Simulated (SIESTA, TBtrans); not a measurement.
# Green-function transport: 3 layers of LiF(001) between Fe(100) leads (relaxed at zero bias, lead layers held), part 2 of 4

Aim: how much does the transmission of 3 layers of LiF(001) between Fe(100) leads (relaxed at zero bias, lead layers held) hang on the level of theory, and what does each level cost? The current runs along the third cell vector; the first and last atoms are layers of the leads.

SIESTA 5.4.2 and TBtrans 5.4.2; PBE, numerical atomic orbitals (DZP), PseudoDojo norm-conserving files converted to PSML; other levels are named step by step (the session's first sound run).

So far. Step 2 (Relaxing the channel): The path lists 5 of the run's 6 geometries; the energy of the last one is missing from the table. From the first geometry to the last the energy changes by -0.0757 eV. Step 3 (The electrode): SIESTA lists orbital radii in bohr. The longest on the lead's atoms, 6.58 bohr, is 3.48 Å, so two such orbitals overlap up to 6.96 Å; the nearest atoms of layers two apart are 10.11 Å apart.

## 4. The junction at zero bias, case PBE, DZP, periodic

This step: PBE, numerical atomic orbitals (DZP), PseudoDojo norm-conserving files converted to PSML; periodic run of the junction (SIESTA 5.4.2).

System of this step: 3 layers of LiF(001) between Fe(100) leads as built, then relaxed. The cell holds 23 atoms: 17 Fe, 3 F and 3 Li. Cell: a = 2.830 Å, b = 2.830 Å, c = 31.100 Å, α = 90.0°, β = 90.0°, γ = 90.0°. Regions: left electrode layer, 6 atoms (6 Fe); scattering region, 11 atoms (5 Fe, 3 F and 3 Li); right electrode layer, 6 atoms (6 Fe). The structure's axis is c.

The junction runs as a periodic cell, and its Hamiltonian is saved for the transmission.

File DEV.fdf:

```
SystemLabel DEV
NumberOfAtoms 23
NumberOfSpecies 3
%block ChemicalSpeciesLabel
  1 26 Fe
  2 9 F
  3 3 Li
%endblock ChemicalSpeciesLabel
LatticeConstant 1.0 Ang
%block LatticeVectors
  2.830000 0.000000 0.000000
  0.000000 2.830000 0.000000
  0.000000 0.000000 31.100000
%endblock LatticeVectors
AtomicCoordinatesFormat Ang
%block AtomicCoordinatesAndAtomicSpecies
  0.000000 0.000000 0.707500 1
  1.415000 1.415000 2.122500 1
  0.000000 0.000000 3.537500 1
  1.415000 1.415000 4.952500 1
  0.000000 0.000000 6.367500 1
  1.415000 1.415000 7.782500 1
  -0.000000 -0.000000 9.217715 1
  1.415000 1.415000 10.560446 1
  1.415000 1.415000 12.844573 2
  -0.000000 -0.000000 12.797024 3
  0.000000 -0.000000 14.842339 2
  1.415000 1.415000 14.842160 3
  1.415000 1.415000 16.839819 2
  -0.000000 -0.000000 16.888900 3
  1.415000 1.415000 19.129127 1
  -0.000000 -0.000000 20.469589 1
  1.415000 1.415000 21.916996 1
  0.000000 0.000000 23.317500 1
  1.415000 1.415000 24.732500 1
  0.000000 0.000000 26.147500 1
  1.415000 1.415000 27.562500 1
  0.000000 0.000000 28.977500 1
  1.415000 1.415000 30.392500 1
%endblock AtomicCoordinatesAndAtomicSpecies
%block DM.InitSpin
  1 2.50
  2 2.50
  3 2.50
  4 2.50
  5 2.50
  6 2.50
  7 2.50
  8 2.50
  15 2.50
  16 2.50
  17 2.50
  18 2.50
  19 2.50
  20 2.50
  21 2.50
  22 2.50
  23 2.50
%endblock DM.InitSpin
XC.Functional GGA
XC.Authors PBE
PAO.BasisSize DZP
PAO.EnergyShift 0.01 Ry
PAO.SplitNorm 0.15
Mesh.Cutoff 300 Ry
ElectronicTemperature 300 K
Spin polarized
MaxSCFIterations 200
SCF.MustConverge true
SCF.DM.Tolerance 0.0001
SCF.H.Tolerance 0.001 eV
SCF.Mixer.Method Pulay
SCF.Mixer.Weight 0.05
SCF.Mixer.History 10
WriteMullikenPop 1
PAO.Polarization.NonPerturbative true
%block kgrid.MonkhorstPack
  10 0 0 0.0
  0 10 0 0.0
  0 0 2 0.0
%endblock kgrid.MonkhorstPack
%block TS.Elecs
  Left
  Right
%endblock TS.Elecs
%block TS.Elec.Left
  HS ELEC.TSHS
  DM-init bulk
  chemical-potential Left
  semi-inf-direction -A3
  electrode-position 1
  bulk true
  Eta 0.0001 eV
  Out-of-core true
  tbt.Out-of-core false
%endblock TS.Elec.Left
%block TS.Elec.Right
  HS ELEC.TSHS
  DM-init bulk
  chemical-potential Right
  semi-inf-direction +A3
  electrode-position end -1
  bulk true
  Eta 0.0001 eV
  Out-of-core true
  tbt.Out-of-core false
%endblock TS.Elec.Right
%block TS.ChemPots
  Left
  Right
%endblock TS.ChemPots
%block TS.ChemPot.Left
  mu V/2
  contour.eq
    begin
      C-Left
      T-Left
    end
%endblock TS.ChemPot.Left
%block TS.Contour.C-Left
  part circle
  from -110.0 eV + V/2 to -10 kT + V/2
  points 40
  method g-legendre
%endblock TS.Contour.C-Left
%block TS.Contour.T-Left
  part tail
  from prev to inf
  points 10
  method g-fermi
%endblock TS.Contour.T-Left
%block TS.ChemPot.Right
  mu -V/2
  contour.eq
    begin
      C-Right
      T-Right
    end
%endblock TS.ChemPot.Right
%block TS.Contour.C-Right
  part circle
  from -110.0 eV - V/2 to -10 kT - V/2
  points 40
  method g-legendre
%endblock TS.Contour.C-Right
%block TS.Contour.T-Right
  part tail
  from prev to inf
  points 10
  method g-fermi
%endblock TS.Contour.T-Right
TS.Elecs.Neglect.Principal true
TS.Contours.Eq.Pole 2.5 eV
%block TS.Contours.nEq
  neq
%endblock TS.Contours.nEq
%block TS.Contour.nEq.neq
  part line
  from -|V|/2 - 5 kT to |V|/2 + 5 kT
  delta 0.02 eV
  method mid-rule
%endblock TS.Contour.nEq.neq
Diag.ParallelOverK true
SaveElectrostaticPotential true
DM.UseSaveDM true
SolutionMethod diagon
TS.HS.Save true
```

The run is started by

```bash
$ OMP_NUM_THREADS=1 mpirun -n 4 siesta DEV.fdf > periodic.scf0.out
```

The log of the run:

```text
[set-up: chosen lines alone; mixer, timer, moment and ruler lines and repeats of a warning are left out throughout]
                           *  WELCOME TO SIESTA  *
reinit: Reading from file DEV.fdf
reinit: System Label: DEV
Semicore shell(s) with  8 electrons included in the valence for Fe
Semicore shell(s) with  2 electrons included in the valence for Li
# WARNING: This information might be incomplete!
siesta: System type = bulk
initatomlists: Number of atoms, orbitals, and projectors:     23   380   369
redata: Spin configuration                          = collinear
redata: Mesh Cutoff                                 =   300.0000 Ry
redata: Max. number of SCF Iter                     =      200
Total number of electrons:   302.000000
siesta: k-grid: Number of k-points = 116
Attempting to read DM from file... Failed...
InitMesh: MESH = 30 x 30 x 360 = 324000
InitMesh: Mesh cutoff (required, used) =   300.000   310.579 Ry
[...]
iscf     Eharris(eV)        E_KS(eV)     FreeEng(eV)     dDmax    Ef(eV) dHmax(eV)
   scf:    1   -60120.354349   -60443.398352   -60443.446423  0.502875 -2.335610 77.342978
   scf:    2   -24327.805005   -48934.288664   -48934.350531  0.921095 -3.172489939.798383
   scf:    3   -54051.294516   -59954.549301   -59954.603602  0.898701 -2.900653247.315955
   scf:    4   -60493.545986   -60396.280438   -60396.324316  0.303216 -3.127359 86.504603
   scf:    5   -60383.372710   -60476.232790   -60476.274704  0.311031 -3.538079 82.036959
   scf:    6   -60534.835075   -60547.492457   -60547.542997  0.158080 -3.596052 17.572418
   scf:    7   -60550.573848   -60555.181394   -60555.230693  0.101536 -4.133998 19.501425
   scf:    8   -60558.972504   -60562.775080   -60562.827284  0.117852 -4.317536 11.402680
   scf:    9   -60568.495625   -60568.220719   -60568.270062  0.066896 -4.938170 12.080496
   scf:   10   -60568.837360   -60568.838673   -60568.884613  0.024726 -5.094555 13.143997
   scf:   11   -60572.222513   -60571.221914   -60571.271069  0.032501 -5.114251  4.761941
   scf:   12   -60571.196778   -60571.309635   -60571.356748  0.025424 -5.019376  5.014458
   scf:   13   -60571.583389   -60571.502372   -60571.550053  0.015295 -5.035531  1.923896
   scf:   14   -60571.587339   -60571.553294   -60571.601242  0.003747 -5.034133  0.959955
   scf:   15   -60571.561282   -60571.557860   -60571.605521  0.001979 -5.035587  1.131688
   scf:   16   -60571.713080   -60571.634540   -60571.680987  0.013240 -5.033076  1.113761
   scf:   17   -60571.710390   -60571.673582   -60571.719394  0.008670 -5.032801  0.743861
   scf:   18   -60571.699728   -60571.687306   -60571.732843  0.003926 -5.034685  0.605133
   scf:   19   -60571.697696   -60571.692600   -60571.737956  0.001956 -5.034645  0.539966
   scf:   20   -60571.714424   -60571.703296   -60571.748132  0.004064 -5.035505  0.574844
   scf:   21   -60571.710504   -60571.707802   -60571.752598  0.001576 -5.035061  0.258396
   scf:   22   -60571.704279   -60571.706677   -60571.751406  0.000649 -5.035613  0.508752
   scf:   23   -60571.715332   -60571.711848   -60571.756458  0.001309 -5.034511  0.213968
   scf:   24   -60571.723404   -60571.718204   -60571.761879  0.004936 -5.029741  0.220942
[... further lines left out ...]
   scf:   30   -60571.721639   -60571.721112   -60571.763843  0.000665 -5.024105  0.031749
   scf:   31   -60571.721117   -60571.721121   -60571.763839  0.000216 -5.024432  0.029724
   scf:   32   -60571.721775   -60571.721443   -60571.763954  0.000566 -5.023835  0.022989
   scf:   33   -60571.721529   -60571.721487   -60571.763975  0.000132 -5.023827  0.027980
   scf:   34   -60571.721689   -60571.721587   -60571.764019  0.000268 -5.023779  0.021898
   scf:   35   -60571.721826   -60571.721706   -60571.764063  0.000315 -5.023632  0.020841
   scf:   36   -60571.721825   -60571.721766   -60571.764086  0.000183 -5.023660  0.011145
   scf:   37   -60571.721848   -60571.721808   -60571.764099  0.000114 -5.023617  0.009107
   scf:   38   -60571.722075   -60571.721940   -60571.764130  0.000301 -5.023444  0.005856
   scf:   39   -60571.722101   -60571.722020   -60571.764146  0.000208 -5.023184  0.011028
   scf:   40   -60571.722064   -60571.722043   -60571.764155  0.000154 -5.023191  0.007420
   scf:   41   -60571.722123   -60571.722083   -60571.764163  0.000140 -5.023151  0.004170
   scf:   42   -60571.722096   -60571.722089   -60571.764164  0.000061 -5.023158  0.004244
   scf:   43   -60571.722096   -60571.722093   -60571.764165  0.000017 -5.023159  0.003822
   scf:   44   -60571.722205   -60571.722148   -60571.764174  0.000289 -5.023182  0.003786
   scf:   45   -60571.722196   -60571.722172   -60571.764177  0.000105 -5.023187  0.003204
   scf:   46   -60571.722321   -60571.722246   -60571.764185  0.000250 -5.023158  0.001780
   scf:   47   -60571.722272   -60571.722259   -60571.764186  0.000051 -5.023162  0.001769
   scf:   48   -60571.722307   -60571.722283   -60571.764187  0.000070 -5.023144  0.001373
   scf:   49   -60571.722313   -60571.722298   -60571.764188  0.000050 -5.023144  0.001225
   scf:   50   -60571.722306   -60571.722302   -60571.764188  0.000016 -5.023140  0.001098
   scf:   51   -60571.722305   -60571.722303   -60571.764188  0.000009 -5.023137  0.001286
   scf:   52   -60571.722313   -60571.722308   -60571.764189  0.000031 -5.023129  0.001098
   scf:   53   -60571.722326   -60571.722317   -60571.764189  0.000041 -5.023119  0.000724
SCF Convergence by DM+H criterion
max |DM_out - DM_in|         :     0.0000413837
max |H_out - H_in|      (eV) :     0.0007238541
SCF cycle converged after 53 iterations
[...]
siesta: E_KS(eV) =           -60571.7223
[...]
Max    0.262737    constrained
[...]
siesta: Final energy (eV):
siesta:  Band Struct. =  -10714.217572
siesta:       Kinetic =   28433.107056
siesta:       Hartree =   56585.272704
siesta:         Edftu =       0.000000
siesta:       Eso     =       0.000000
siesta:    Ext. field =       0.000000
siesta:         Exch. =   -8349.312097
siesta:         Corr. =    -478.238311
siesta:     Bulk bias =       0.000000
siesta:   Exch.-corr. =   -8827.550408
siesta:  Ion-electron = -143361.289516
siesta:       Ion-ion =    6598.737848
siesta:       Ekinion =       0.000000
siesta: D3 dispersion =       0.000000
siesta:         Total =  -60571.722317
siesta:         Fermi =      -5.023119
siesta: Atomic forces (eV/Ang):
siesta:      1    0.000000   -0.000000   -0.026444
siesta:      2    0.000000   -0.000000   -0.006147
siesta:      3   -0.000000   -0.000000   -0.047639
siesta:      4    0.000000   -0.000000    0.008674
siesta:      5    0.000000    0.000000   -0.228497
siesta:      6   -0.000000    0.000000   -0.240134
siesta:      7   -0.000000    0.000000    0.120380
siesta:      8    0.000000   -0.000000   -0.018370
siesta:      9    0.000000   -0.000000    0.011752
siesta:     10   -0.000000   -0.000000   -0.016287
siesta:     11    0.000000    0.000000   -0.001588
siesta:     12   -0.000000   -0.000000    0.003685
siesta:     13    0.000000   -0.000000   -0.016743
siesta:     14   -0.000000    0.000000    0.013490
siesta:     15   -0.000000   -0.000000    0.033261
siesta:     16    0.000000    0.000000   -0.081453
siesta:     17   -0.000000   -0.000000    0.022307
siesta:     18    0.000000   -0.000000    0.262737
siesta:     19    0.000000    0.000000    0.067228
siesta:     20   -0.000000   -0.000000    0.038625
siesta:     21    0.000000   -0.000000    0.012482
siesta:     22    0.000000    0.000000    0.056199
siesta:     23   -0.000000    0.000000   -0.019129
siesta: ----------------------------------------
siesta:    Tot    0.000000   -0.000000   -0.051611
[...]
WARNING: BASIS_ENTHALPY and BASIS_HARRIS_ENTHALPY files are deprecated. They will be removed in future releases.
[...]
Mulliken Atomic Populations:
Atom #   charge [q] valence [e]      Sz [e]  Species
     1    -0.000183   16.000183    2.220351  Fe
     2    -0.000802   16.000802    2.227795  Fe
     3    -0.001139   16.001139    2.246234  Fe
     4     0.000173   15.999827    2.258374  Fe
     5    -0.005000   16.005000    2.297395  Fe
     6     0.025307   15.974693    2.450935  Fe
     7    -0.191178   16.191178    2.359366  Fe
     8     0.336839   15.663161    3.071911  Fe
     9    -0.342163    7.342163    0.024278  F
    10     0.158117    2.841883   -0.045417  Li
    11    -0.397626    7.397626    0.000779  F
    12     0.438385    2.561615    0.011816  Li
    13    -0.342074    7.342074    0.024268  F
    14     0.159144    2.840856   -0.044653  Li
    15     0.335504   15.664496    3.071439  Fe
    16    -0.189220   16.189220    2.363709  Fe
    17     0.024950   15.975050    2.446863  Fe
    18    -0.008609   16.008609    2.278383  Fe
    19     0.001962   15.998038    2.261556  Fe
    20    -0.001788   16.001788    2.247772  Fe
    21     0.000202   15.999798    2.228617  Fe
    22    -0.000570   16.000570    2.220835  Fe
    23    -0.000232   16.000232    2.196088  Fe
-------------------------------------------
 Total    -0.000000               40.418694
[...]
Job completed
Job completed
```

Wall time 11 min (4 MPI ranks of Arm Neoverse V2, shared host); peak memory 1.2 GiB.

Numbers from this step:

- free energy: -60571.7642 eV
- Fermi energy: -5.023 eV
- orbitals: 380

Mulliken moment by atom:

| atom | Mulliken moment (μB) |
| --- | --- |
| Fe1 | 2.22 |
| Fe2 | 2.23 |
| Fe3 | 2.25 |
| Fe4 | 2.26 |
| Fe5 | 2.30 |
| Fe6 | 2.45 |
| Fe7 | 2.36 |
| Fe8 | 3.07 |
| F9 | 0.02 |
| Li10 | -0.05 |
| F11 | 0.00 |
| Li12 | 0.01 |
| F13 | 0.02 |
| Li14 | -0.04 |
| Fe15 | 3.07 |
| Fe16 | 2.36 |
| Fe17 | 2.45 |
| Fe18 | 2.28 |
| Fe19 | 2.26 |
| Fe20 | 2.25 |
| Fe21 | 2.23 |
| Fe22 | 2.22 |
| Fe23 | 2.20 |

This run is periodic; the leads' self-energies come in only at the next step.

(Continued in part 3 of 4.)

[Logs are printed without paths, hosts, clocks, repeated set-up lines and the standing remarks that a program may print on its own settings, such as how far it seeks lower states.]

[Hosts, paths, dates, database ids (printed as entryN), source tags and the programs' standing remarks are cut or masked in the printed files.]

[The hand estimate by Mott's formula is printed only where it lies within 25 % of the full integral.]
